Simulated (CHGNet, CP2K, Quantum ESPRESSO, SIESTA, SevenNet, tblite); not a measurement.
# Bulk modulus two ways: random wurtzite alloy of AlN and GaN (72 atoms), QE, PBE

The cell holds 72 atoms (27 Ga, 36 N and 9 Al). Recipe: wurtzite AlN, 3 x 3 x 2 conventional cells, 27 of 36 Al sites given to Ga at random (x = 0.750), lattice by Vegard's rule (a = 3.17 Å, c = 5.134 Å); not relaxed, displaced by a Gaussian of 0.02 Å. Then the atoms were relaxed with SevenNet 0 in the fixed cell.

Calculated with Quantum ESPRESSO 7.5: PBE; plane waves, SSSP efficiency, 60/480 Ry; k-points Γ. The cell is scaled evenly by ±3 % in volume, with fractional positions held.

```
volume (Å³/atom)  energy less the middle row's (meV/atom)  pressure (GPa)
          10.834                                   19.306          11.410
          11.169                                    0.000           4.875
          11.504                                   -6.162          -0.717
```

**Question.** Find the bulk modulus at the middle volume from the pressures and from the energies, and check the printed pressure against the slope of the energy (1 meV/Å³ = 0.16022 GPa).

**Working.**

The step is h = 0.3351 Å³. From pressures: B = −V dP/dV = 11.169 × (11.410 − (-0.717)) / (2 × 0.3351) = 202 GPa.

From energies: B = V d²E/dV² = 11.169 × (19.306 + (-6.162)) / 0.3351² = 1308 meV/Å³ = 209 GPa.

Slope: P = −dE/dV = −(-6.162 − (19.306)) / (2 × 0.3351) = 38.0 meV/Å³ = 6.09 GPa, against 4.88 GPa printed.

The two moduli agree within 4 %.

A central difference over ±3 % overstates P by about B(1 + B′)(0.03)²/6, some 0.15 GPa for B′ = 4, which is small against the gap found. A stress printed at a finite cutoff holds the number of plane waves fixed and tends to come out low, which is the sign found here.

Limits: three points, a static cell at zero temperature, the cell shape held; the modulus is that at 4.9 GPa, not at zero pressure.

Measured cost of this study's runs, whether or not they are used above (AlGa3N4, 72 atoms), on shared hosts:

| program | run | level | k-mesh | hardware | runs | wall time |
| --- | --- | --- | --- | --- | --- | --- |
| Quantum ESPRESSO's pw.x | SCF | PBE | 1×1×1 | 2 MPI ranks of Arm Neoverse V1 | 3 | 9.1 to 10 min each |

[Logs are printed without paths, hosts, clocks, repeated set-up lines and the standing remarks that a program may print on its own settings, such as how far it seeks lower states.]

[Hosts, paths, dates, database ids (printed as entryN), source tags and the programs' standing remarks are cut or masked in the printed files.]
